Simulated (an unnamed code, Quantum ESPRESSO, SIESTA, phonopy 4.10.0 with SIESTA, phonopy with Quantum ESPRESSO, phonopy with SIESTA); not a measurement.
# NaBe3 (Fm-3m): what a setting does to phonons from forces, part 2 of 3

Which setting is enough for the force constants of NaBe3 (Fm-3m)?

Quantum ESPRESSO 7.5; DFT PBEsol, plane waves, GBRV ultrasoft pseudopotentials (first level; the others are named where they enter).

So far, highest optical zone-centre mode (no LO-TO term) (cm⁻¹): step 5 (from forces to phonons, Quantum ESPRESSO PBEsol (own cell)) 434.

The structure was built from a prototype and need not be the compound's stable phase.

## Step 7: From forces to phonons, shift 0.02 Å

Level of this step: DFT PBEsol, numerical atomic orbitals (DZP), PseudoDojo norm-conserving pseudopotentials converted to PSML (phonopy 4.10.0 with SIESTA).

phonons.py reads:

```python
import numpy as np
import phonopy

ph = phonopy.load('phonopy_disp.yaml', produce_fc=False, is_nac=False)
f = np.load('forces.npy')
ph.forces = f - f.mean(axis=1, keepdims=True)
ph.produce_force_constants()
ph.symmetrize_force_constants()
ph.run_qpoints([[0, 0, 0]])
print('THz', np.round(ph.qpoints.frequencies[0], 3))
ph.set_irreps([0, 0, 0], degeneracy_tolerance=0.05)
ph.show_irreps()
```

Run with:

```
> python phonons.py
```

The program printed:

```text
THz [-0.     0.     0.     4.484  4.484  4.484 11.258 11.258 11.258 13.668
 13.668 13.668]

-------------------------------
  Irreducible representations
-------------------------------
q-point: [0. 0. 0.]
Point group: m-3m
Point group at q-point: m-3m

Original rotation matrices:

     1         2         3         4         5         6
 --------  --------  --------  --------  --------  --------
  1  0  0  -1  0  0   1  1  1  -1 -1 -1   0  1  0   0 -1  0
  0  1  0   0 -1  0   0  0 -1   0  0  1   1  0  0  -1  0  0
  0  0  1   0  0 -1  -1  0  0   1  0  0  -1 -1 -1   1  1  1

     7         8         9        10        11        12
 --------  --------  --------  --------  --------  --------
[...]
13        14        15        16        17        18
 --------  --------  --------  --------  --------  --------
[...]
37        38        39        40        41        42
[...]
43        44        45        46        47        48
[...]
Transformation matrix:

-0.500  0.000 -0.500
 0.000  0.500  0.500
 0.500  0.500  0.000
[...]
C4^2       sgh       C2        sgd       C3        S6
[...]
C2        sgd       C3        S6        C4        S4
[...]
C3        S6        C2        sgd       C3        S6
[...]
C4        S4        C3        S6        C4        S4
[...]
C3        S6        C2        sgd       C3        S6
 --------  --------  --------  --------  --------  --------
[...]
C2        sgd       C3        S6        C4        S4
 --------  --------  --------  --------  --------  --------
[...]
0  0 -1   0  0  1   0  0 -1   0  0  1   0  0 -1   0  0  1
  0 -1  0   0  1  0  -1  0  0   1  0  0   0  1  0   0 -1  0

Character table:

  1 (  -0.000): T1u
    ( 3,   0.0) ( 3, 180.0) ( 1,   0.0) ( 1, 180.0) ( 1, 180.0) ( 1,   0.0)
    ( 1,   0.0) ( 1, 180.0) ( 1, 180.0) ( 1,   0.0) ( 1, 180.0) ( 1,   0.0)
    ( 1, 180.0) ( 1,   0.0) ( 1, 180.0) ( 1,   0.0) ( 0,   0.0) ( 0,   0.0)
[...]
4 (   4.484): T2g
[...]
7 (  11.258): T1u
[...]
10 (  13.668): T1u
[...]
( 0,   0.0) ( 0,   0.0) ( 1, 180.0) ( 1,   0.0) ( 0,   0.0) ( 0,   0.0)
    ( 1, 180.0) ( 1,   0.0) ( 0,   0.0) ( 0,   0.0) ( 1,   0.0) ( 1, 180.0)
```

The highest optical mode goes from 434 cm⁻¹ in the first run to 456 cm⁻¹ in the same cell.

## Step 8: The two compared: Quantum ESPRESSO PBEsol GBRV ultrasoft 45 (own cell) and SIESTA PBEsol DZP, shift 0.02 A

Both runs label their modes, so like is set beside like.

Worked out from the results:

```
root-mean-square difference : 31.47 cm⁻¹
largest difference          : 41.46 cm⁻¹
```

Optical modes, paired by symmetry label. Frequencies side by side, by row:

| q (reciprocal lattice) | mode | Quantum ESPRESSO PBEsol GBRV ultrasoft 45 (own cell) (cm⁻¹) | SIESTA PBEsol DZP, shift 0.02 A (cm⁻¹) |
| --- | --- | --- | --- |
| 0 0 0 | 4 | 191 | 149.6 |
| 0 0 0 | 5 | 191 | 149.6 |
| 0 0 0 | 6 | 191 | 149.6 |
| 0 0 0 | 7 | 347.8 | 375.5 |
| 0 0 0 | 8 | 347.8 | 375.5 |
| 0 0 0 | 9 | 347.8 | 375.5 |
| 0 0 0 | 10 | 434 | 455.9 |
| 0 0 0 | 11 | 434 | 455.9 |
| 0 0 0 | 12 | 434 | 455.9 |

The largest difference on the solved modes is 41.5 cm⁻¹, 9.6 % of the first level's highest frequency, on a mode that goes from 191 to 150 cm⁻¹.

## Step 9: Displaced cells, shift 0.001 Å

forces.py reads:

```python
import os
import numpy as np
from ase.io import read, write
from ase.units import Rydberg
from ase.calculators.siesta import Siesta
from ase.calculators.siesta.parameters import Species
from glob import glob

def calculator(label):
    return Siesta(label='siesta', directory=label, command='mpirun -n 2 siesta < PREFIX.fdf > PREFIX.out', xc='PBEsol', basis_set='DZP',
                  energy_shift=0.02 * Rydberg, mesh_cutoff=800 * Rydberg, spin='non-polarized', pseudo_path=os.path.abspath('pseudo'), symlink_pseudos=True,
                  species=[Species(symbol=e, basis_set='DZP', pseudopotential=e + '.psml') for e in ['Na', 'Be']],
                  fdf_arguments={'kgrid.MonkhorstPack': ['12 0 0 0.0', '0 12 0 0.0', '0 0 12 0.0'], 'SCF.DM.Tolerance': 1e-6, 'MaxSCFIterations': 200, 'SCF.MustConverge': True,
                                 'ElectronicTemperature': '0.1 eV', 'SCF.Mixer.Weight': 0.2, 'SCF.Mixer.History': 8, 'Diag.ParallelOverK': True, 'PAO.Polarization.NonPerturbative': True,
                                 'Grid.CellSampling': ['0.5 0.5 0.0', '0.5 0.0 0.5', '0.0 0.5 0.5']})

forces = []
for name in sorted(glob('POSCAR-*')):
    atoms = read(name, format='vasp')
    atoms.calc = calculator(name.replace('POSCAR', 'disp'))
    forces.append(atoms.get_forces())
    print(name, 'energy', round(atoms.get_potential_energy(), 6), 'eV  largest force', round(float(abs(forces[-1]).max()), 5), 'eV/A', flush=True)
np.save('forces.npy', np.array(forces))
```

POSCAR reads:

```
Na Be
 1.0000000000000000
    -2.8686786000000004    0.0000000000000000    2.8686786000000004
     0.0000000000000000    2.8686786000000004    2.8686786000000000
    -2.8686786000000004    2.8686786000000004    0.0000000000000000
 Na  Be 
   1   3
Direct
 -0.0000000000000000  0.0000000000000000 -0.0000000000000000
  0.4999999999999999  0.4999999999999999  0.5000000000000001
  0.7500000000000000  0.7500000000000000  0.7500000000000000
  0.2500000000000000  0.2500000000000000  0.2500000000000001
```

displace.py reads:

```python
import phonopy
from phonopy.interface.calculator import read_crystal_structure, write_supercells_with_displacements

cell, info = read_crystal_structure('POSCAR', interface_mode='vasp')
ph = phonopy.Phonopy(cell, supercell_matrix=[1, 1, 1], primitive_matrix='P')
ph.generate_displacements(distance=0.001)
write_supercells_with_displacements('vasp', ph.supercell, ph.supercells_with_displacements)
ph.save('phonopy_disp.yaml')
print(len(ph.supercells_with_displacements), 'displaced supercells of', len(ph.supercell), 'atoms')
```

Run with:

```
> python displace.py
> python forces.py
```

The program printed:

```text
POSCAR-001 energy -2368.386622 eV  largest force 0.00635 eV/A
POSCAR-002 energy -2368.386624 eV  largest force 0.00325 eV/A
POSCAR-003 energy -2368.386625 eV  largest force 0.00229 eV/A
```

Hardware: 2 MPI ranks of Arm Neoverse V1, shared host.

The largest force components lie between 0.0023 and 0.0063 eV/Å; forces this small want a tight SCF. The forces don't sum to zero: up to 5.8e-4 eV/Å is left over, a ripple of the grid that the frequencies inherit.

## Step 10: Force constants by phonopy, shift 0.001 Å

phonons.py is that of step 7.

Run with:

```
> python phonons.py
```

The program printed:

```text
THz [-0.     0.     0.     6.027  6.027  6.027 11.887 11.887 11.887 14.149
 14.149 14.149]

-------------------------------
  Irreducible representations
-------------------------------
q-point: [0. 0. 0.]
Point group: m-3m
Point group at q-point: m-3m

Original rotation matrices:

     1         2         3         4         5         6
 --------  --------  --------  --------  --------  --------
  1  0  0  -1  0  0   1  1  1  -1 -1 -1   0  1  0   0 -1  0
  0  1  0   0 -1  0   0  0 -1   0  0  1   1  0  0  -1  0  0
  0  0  1   0  0 -1  -1  0  0   1  0  0  -1 -1 -1   1  1  1

     7         8         9        10        11        12
 --------  --------  --------  --------  --------  --------
[...]
13        14        15        16        17        18
 --------  --------  --------  --------  --------  --------
[...]
37        38        39        40        41        42
[...]
43        44        45        46        47        48
[...]
Transformation matrix:

-0.500  0.000 -0.500
 0.000  0.500  0.500
 0.500  0.500  0.000
[...]
C4^2       sgh       C2        sgd       C3        S6
[...]
C2        sgd       C3        S6        C4        S4
[...]
C3        S6        C2        sgd       C3        S6
[...]
C4        S4        C3        S6        C4        S4
[...]
C3        S6        C2        sgd       C3        S6
 --------  --------  --------  --------  --------  --------
[...]
C2        sgd       C3        S6        C4        S4
 --------  --------  --------  --------  --------  --------
[...]
0  0 -1   0  0  1   0  0 -1   0  0  1   0  0 -1   0  0  1
  0 -1  0   0  1  0  -1  0  0   1  0  0   0  1  0   0 -1  0

Character table:

  1 (  -0.000): T1u
    ( 3,   0.0) ( 3, 180.0) ( 1,   0.0) ( 1, 180.0) ( 1, 180.0) ( 1,   0.0)
    ( 1,   0.0) ( 1, 180.0) ( 1, 180.0) ( 1,   0.0) ( 1, 180.0) ( 1,   0.0)
    ( 1, 180.0) ( 1,   0.0) ( 1, 180.0) ( 1,   0.0) ( 0,   0.0) ( 0,   0.0)
[...]
4 (   6.027): T2g
[...]
7 (  11.887): T1u
[...]
10 (  14.149): T1u
[...]
( 0,   0.0) ( 0,   0.0) ( 1, 180.0) ( 1,   0.0) ( 0,   0.0) ( 0,   0.0)
    ( 1, 180.0) ( 1,   0.0) ( 0,   0.0) ( 0,   0.0) ( 1,   0.0) ( 1, 180.0)
```

The highest optical mode goes from 434 cm⁻¹ in the first run to 472 cm⁻¹ in the same cell.

## Step 11: Side by side: Quantum ESPRESSO PBEsol GBRV ultrasoft 45 (own cell) and SIESTA PBEsol DZP, shift 0.001 A

Numbers from this step:

```
root-mean-square difference : 36.14 cm⁻¹
largest difference          : 48.75 cm⁻¹
```

Optical modes, paired by symmetry label. Frequencies side by side, by row:

| q (reciprocal lattice) | mode | Quantum ESPRESSO PBEsol GBRV ultrasoft 45 (own cell) (cm⁻¹) | SIESTA PBEsol DZP, shift 0.001 A (cm⁻¹) |
| --- | --- | --- | --- |
| 0 0 0 | 4 | 191 | 201 |
| 0 0 0 | 5 | 191 | 201 |
| 0 0 0 | 6 | 191 | 201 |
| 0 0 0 | 7 | 347.8 | 396.5 |
| 0 0 0 | 8 | 347.8 | 396.5 |
| 0 0 0 | 9 | 347.8 | 396.5 |
| 0 0 0 | 10 | 434 | 471.9 |
| 0 0 0 | 11 | 434 | 471.9 |
| 0 0 0 | 12 | 434 | 471.9 |

The largest difference on the solved modes is 48.8 cm⁻¹, 11 % of the first level's highest frequency, on a mode that goes from 348 to 396 cm⁻¹.

## Step 12: Forces on displaced atoms, shift 0.005 Å

forces.py is that of step 9.

POSCAR is that of step 9.

displace.py: that of step 9 with these lines changed.

```diff
@@ -5,3 +5,3 @@
 ph = phonopy.Phonopy(cell, supercell_matrix=[1, 1, 1], primitive_matrix='P')
-ph.generate_displacements(distance=0.001)
+ph.generate_displacements(distance=0.005)
 write_supercells_with_displacements('vasp', ph.supercell, ph.supercells_with_displacements)
```

Run with:

```
> python displace.py
> python forces.py
```

The program printed:

```text
POSCAR-001 energy -2368.386519 eV  largest force 0.03001 eV/A
POSCAR-002 energy -2368.386575 eV  largest force 0.01417 eV/A
POSCAR-003 energy -2368.386592 eV  largest force 0.01145 eV/A
```

Hardware: 2 MPI ranks.

The largest force components lie between 0.011 and 0.030 eV/Å.

## Step 13: Force constants by phonopy, shift 0.005 Å

phonons.py is that of step 10.

Run with:

```
> python phonons.py
```

The program printed:

```text
THz [-0.    -0.     0.     4.805  4.805  4.805 11.359 11.359 11.359 13.754
 13.754 13.754]

-------------------------------
  Irreducible representations
-------------------------------
q-point: [0. 0. 0.]
Point group: m-3m
Point group at q-point: m-3m

Original rotation matrices:

     1         2         3         4         5         6
 --------  --------  --------  --------  --------  --------
  1  0  0  -1  0  0   1  1  1  -1 -1 -1   0  1  0   0 -1  0
  0  1  0   0 -1  0   0  0 -1   0  0  1   1  0  0  -1  0  0
  0  0  1   0  0 -1  -1  0  0   1  0  0  -1 -1 -1   1  1  1

     7         8         9        10        11        12
 --------  --------  --------  --------  --------  --------
[...]
13        14        15        16        17        18
 --------  --------  --------  --------  --------  --------
[...]
37        38        39        40        41        42
[...]
43        44        45        46        47        48
[...]
Transformation matrix:

-0.500  0.000 -0.500
 0.000  0.500  0.500
 0.500  0.500  0.000
[...]
C4^2       sgh       C2        sgd       C3        S6
[...]
C2        sgd       C3        S6        C4        S4
[...]
C3        S6        C2        sgd       C3        S6
[...]
C4        S4        C3        S6        C4        S4
[...]
C3        S6        C2        sgd       C3        S6
 --------  --------  --------  --------  --------  --------
[...]
C2        sgd       C3        S6        C4        S4
 --------  --------  --------  --------  --------  --------
[...]
0  0 -1   0  0  1   0  0 -1   0  0  1   0  0 -1   0  0  1
  0 -1  0   0  1  0  -1  0  0   1  0  0   0  1  0   0 -1  0

Character table:

  1 (  -0.000): T1u
    ( 3,   0.0) ( 3, 180.0) ( 1,   0.0) ( 1, 180.0) ( 1, 180.0) ( 1,   0.0)
    ( 1,   0.0) ( 1, 180.0) ( 1, 180.0) ( 1,   0.0) ( 1, 180.0) ( 1,   0.0)
    ( 1, 180.0) ( 1,   0.0) ( 1, 180.0) ( 1,   0.0) ( 0,   0.0) ( 0,   0.0)
[...]
4 (   4.805): T2g
[...]
7 (  11.359): T1u
[...]
10 (  13.754): T1u
[...]
( 0,   0.0) ( 0,   0.0) ( 1, 180.0) ( 1,   0.0) ( 0,   0.0) ( 0,   0.0)
    ( 1, 180.0) ( 1,   0.0) ( 0,   0.0) ( 0,   0.0) ( 1,   0.0) ( 1, 180.0)
```

The highest optical mode goes from 434 cm⁻¹ in the first run to 459 cm⁻¹ in the same cell.

## Step 14: The two compared: Quantum ESPRESSO PBEsol GBRV ultrasoft 45 (own cell) and SIESTA PBEsol DZP, shift 0.005 A

Numbers from this step:

```yaml
root_mean_square_difference: 29.05 cm⁻¹
largest_difference: 31.15 cm⁻¹
```

Optical modes, paired by symmetry label. Frequencies side by side, by row:

| q (reciprocal lattice) | mode | Quantum ESPRESSO PBEsol GBRV ultrasoft 45 (own cell) (cm⁻¹) | SIESTA PBEsol DZP, shift 0.005 A (cm⁻¹) |
| --- | --- | --- | --- |
| 0 0 0 | 4 | 191 | 160.3 |
| 0 0 0 | 5 | 191 | 160.3 |
| 0 0 0 | 6 | 191 | 160.3 |
| 0 0 0 | 7 | 347.8 | 378.9 |
| 0 0 0 | 8 | 347.8 | 378.9 |
| 0 0 0 | 9 | 347.8 | 378.9 |
| 0 0 0 | 10 | 434 | 458.8 |
| 0 0 0 | 11 | 434 | 458.8 |
| 0 0 0 | 12 | 434 | 458.8 |

The largest difference on the solved modes is 31.1 cm⁻¹, 7.2 % of the first level's highest frequency, on a mode that goes from 348 to 379 cm⁻¹.

## Step 15: Displaced cells, shift 0.05 Å

forces.py is that of step 12.

POSCAR is that of step 12.

displace.py: that of step 12 with these lines changed.

```diff
@@ -5,3 +5,3 @@
 ph = phonopy.Phonopy(cell, supercell_matrix=[1, 1, 1], primitive_matrix='P')
-ph.generate_displacements(distance=0.005)
+ph.generate_displacements(distance=0.05)
 write_supercells_with_displacements('vasp', ph.supercell, ph.supercells_with_displacements)
```

Run with:

```
> python displace.py
> python forces.py
```

The program printed:

```text
POSCAR-001 energy -2368.376377 eV  largest force 0.28547 eV/A
POSCAR-002 energy -2368.381641 eV  largest force 0.13963 eV/A
POSCAR-003 energy -2368.383381 eV  largest force 0.11452 eV/A
```

The largest force components lie between 0.11 and 0.29 eV/Å.

## Step 16: Force constants by phonopy, shift 0.05 Å

phonons.py is that of step 13.

Run with:

```
> python phonons.py
```

The program printed:

```text
THz [-0.    -0.     0.     4.557  4.557  4.557 11.228 11.228 11.228 13.617
 13.617 13.617]

-------------------------------
  Irreducible representations
-------------------------------
q-point: [0. 0. 0.]
Point group: m-3m
Point group at q-point: m-3m

Original rotation matrices:

     1         2         3         4         5         6
 --------  --------  --------  --------  --------  --------
  1  0  0  -1  0  0   1  1  1  -1 -1 -1   0  1  0   0 -1  0
  0  1  0   0 -1  0   0  0 -1   0  0  1   1  0  0  -1  0  0
  0  0  1   0  0 -1  -1  0  0   1  0  0  -1 -1 -1   1  1  1

     7         8         9        10        11        12
 --------  --------  --------  --------  --------  --------
[...]
13        14        15        16        17        18
 --------  --------  --------  --------  --------  --------
[...]
37        38        39        40        41        42
[...]
43        44        45        46        47        48
[...]
Transformation matrix:

-0.500  0.000 -0.500
 0.000  0.500  0.500
 0.500  0.500  0.000
[...]
C4^2       sgh       C2        sgd       C3        S6
[...]
C2        sgd       C3        S6        C4        S4
[...]
C3        S6        C2        sgd       C3        S6
[...]
C4        S4        C3        S6        C4        S4
[...]
C3        S6        C2        sgd       C3        S6
 --------  --------  --------  --------  --------  --------
[...]
C2        sgd       C3        S6        C4        S4
 --------  --------  --------  --------  --------  --------
[...]
0  0 -1   0  0  1   0  0 -1   0  0  1   0  0 -1   0  0  1
  0 -1  0   0  1  0  -1  0  0   1  0  0   0  1  0   0 -1  0

Character table:

  1 (  -0.000): T1u
    ( 3,   0.0) ( 3, 180.0) ( 1,   0.0) ( 1, 180.0) ( 1, 180.0) ( 1,   0.0)
    ( 1,   0.0) ( 1, 180.0) ( 1, 180.0) ( 1,   0.0) ( 1, 180.0) ( 1,   0.0)
    ( 1, 180.0) ( 1,   0.0) ( 1, 180.0) ( 1,   0.0) ( 0,   0.0) ( 0,   0.0)
[...]
4 (   4.557): T2g
[...]
7 (  11.228): T1u
[...]
10 (  13.617): T1u
[...]
( 0,   0.0) ( 0,   0.0) ( 1, 180.0) ( 1,   0.0) ( 0,   0.0) ( 0,   0.0)
    ( 1, 180.0) ( 1,   0.0) ( 0,   0.0) ( 0,   0.0) ( 1,   0.0) ( 1, 180.0)
```

The highest optical mode goes from 434 cm⁻¹ in the first run to 454 cm⁻¹ in the same cell.

## Step 17: The two compared: Quantum ESPRESSO PBEsol GBRV ultrasoft 45 (own cell) and SIESTA PBEsol DZP, shift 0.05 A

Worked out from the results:

- root-mean-square difference: 29.72 cm⁻¹
- largest difference: 39.05 cm⁻¹

Optical modes, paired by symmetry label. Frequencies side by side, by row:

| q (reciprocal lattice) | mode | Quantum ESPRESSO PBEsol GBRV ultrasoft 45 (own cell) (cm⁻¹) | SIESTA PBEsol DZP, shift 0.05 A (cm⁻¹) |
| --- | --- | --- | --- |
| 0 0 0 | 4 | 191 | 152 |
| 0 0 0 | 5 | 191 | 152 |
| 0 0 0 | 6 | 191 | 152 |
| 0 0 0 | 7 | 347.8 | 374.5 |
| 0 0 0 | 8 | 347.8 | 374.5 |
| 0 0 0 | 9 | 347.8 | 374.5 |
| 0 0 0 | 10 | 434 | 454.2 |
| 0 0 0 | 11 | 434 | 454.2 |
| 0 0 0 | 12 | 434 | 454.2 |

The largest difference on the solved modes is 39.0 cm⁻¹, 9.0 % of the first level's highest frequency, on a mode that goes from 191 to 152 cm⁻¹.

## Step 18: Displaced cells, shift 0.1 Å

forces.py is that of step 15.

POSCAR is that of step 15.

displace.py: that of step 15 with these lines changed.

```diff
@@ -5,3 +5,3 @@
 ph = phonopy.Phonopy(cell, supercell_matrix=[1, 1, 1], primitive_matrix='P')
-ph.generate_displacements(distance=0.05)
+ph.generate_displacements(distance=0.1)
 write_supercells_with_displacements('vasp', ph.supercell, ph.supercells_with_displacements)
```

Run with:

```
> python displace.py
> python forces.py
```

The program printed:

```text
POSCAR-001 energy -2368.345728 eV  largest force 0.57752 eV/A
POSCAR-002 energy -2368.366618 eV  largest force 0.2808 eV/A
POSCAR-003 energy -2368.373617 eV  largest force 0.22912 eV/A
```

The largest force components lie between 0.23 and 0.58 eV/Å.

## Step 19: From forces to phonons, shift 0.1 Å

phonons.py is that of step 16.

Run with:

```
> python phonons.py
```

The program printed:

```text
THz [-0.    -0.     0.     4.67   4.67   4.67  11.273 11.273 11.273 13.661
 13.661 13.661]

-------------------------------
  Irreducible representations
-------------------------------
q-point: [0. 0. 0.]
Point group: m-3m
Point group at q-point: m-3m

Original rotation matrices:

     1         2         3         4         5         6
 --------  --------  --------  --------  --------  --------
  1  0  0  -1  0  0   1  1  1  -1 -1 -1   0  1  0   0 -1  0
  0  1  0   0 -1  0   0  0 -1   0  0  1   1  0  0  -1  0  0
  0  0  1   0  0 -1  -1  0  0   1  0  0  -1 -1 -1   1  1  1

     7         8         9        10        11        12
 --------  --------  --------  --------  --------  --------
[...]
13        14        15        16        17        18
 --------  --------  --------  --------  --------  --------
[...]
37        38        39        40        41        42
[...]
43        44        45        46        47        48
[...]
Transformation matrix:

-0.500  0.000 -0.500
 0.000  0.500  0.500
 0.500  0.500  0.000
[...]
C4^2       sgh       C2        sgd       C3        S6
[...]
C2        sgd       C3        S6        C4        S4
[...]
C3        S6        C2        sgd       C3        S6
[...]
C4        S4        C3        S6        C4        S4
[...]
C3        S6        C2        sgd       C3        S6
 --------  --------  --------  --------  --------  --------
[...]
C2        sgd       C3        S6        C4        S4
 --------  --------  --------  --------  --------  --------
[...]
0  0 -1   0  0  1   0  0 -1   0  0  1   0  0 -1   0  0  1
  0 -1  0   0  1  0  -1  0  0   1  0  0   0  1  0   0 -1  0

Character table:

  1 (  -0.000): T1u
    ( 3,   0.0) ( 3, 180.0) ( 1,   0.0) ( 1, 180.0) ( 1, 180.0) ( 1,   0.0)
    ( 1,   0.0) ( 1, 180.0) ( 1, 180.0) ( 1,   0.0) ( 1, 180.0) ( 1,   0.0)
    ( 1, 180.0) ( 1,   0.0) ( 1, 180.0) ( 1,   0.0) ( 0,   0.0) ( 0,   0.0)
[...]
4 (   4.670): T2g
[...]
7 (  11.273): T1u
[...]
10 (  13.661): T1u
[...]
( 0,   0.0) ( 0,   0.0) ( 1, 180.0) ( 1,   0.0) ( 0,   0.0) ( 0,   0.0)
    ( 1, 180.0) ( 1,   0.0) ( 0,   0.0) ( 0,   0.0) ( 1,   0.0) ( 1, 180.0)
```

The highest optical mode goes from 434 cm⁻¹ in the first run to 456 cm⁻¹ in the same cell.

## Step 20: The two compared: Quantum ESPRESSO PBEsol GBRV ultrasoft 45 (own cell) and SIESTA PBEsol DZP, shift 0.1 A

Worked out from the results:

- root-mean-square difference: 28.96 cm⁻¹
- largest difference: 35.27 cm⁻¹

Optical modes, paired by symmetry label. Frequencies side by side, by row:

| q (reciprocal lattice) | mode | Quantum ESPRESSO PBEsol GBRV ultrasoft 45 (own cell) (cm⁻¹) | SIESTA PBEsol DZP, shift 0.1 A (cm⁻¹) |
| --- | --- | --- | --- |
| 0 0 0 | 4 | 191 | 155.8 |
| 0 0 0 | 5 | 191 | 155.8 |
| 0 0 0 | 6 | 191 | 155.8 |
| 0 0 0 | 7 | 347.8 | 376 |
| 0 0 0 | 8 | 347.8 | 376 |
| 0 0 0 | 9 | 347.8 | 376 |
| 0 0 0 | 10 | 434 | 455.7 |
| 0 0 0 | 11 | 434 | 455.7 |
| 0 0 0 | 12 | 434 | 455.7 |

The largest difference on the solved modes is 35.3 cm⁻¹, 8.1 % of the first level's highest frequency, on a mode that goes from 191 to 156 cm⁻¹.

(Continued in part 3 of 3.)

[Host names and launcher messages were left out of these logs when they were recorded.]

[Logs are printed without paths, hosts, clocks, repeated set-up lines and the standing remarks that a program may print on its own settings, such as how far it seeks lower states.]

[Hosts, paths, dates, database ids (printed as entryN), source tags and the programs' standing remarks are cut or masked in the printed files.]
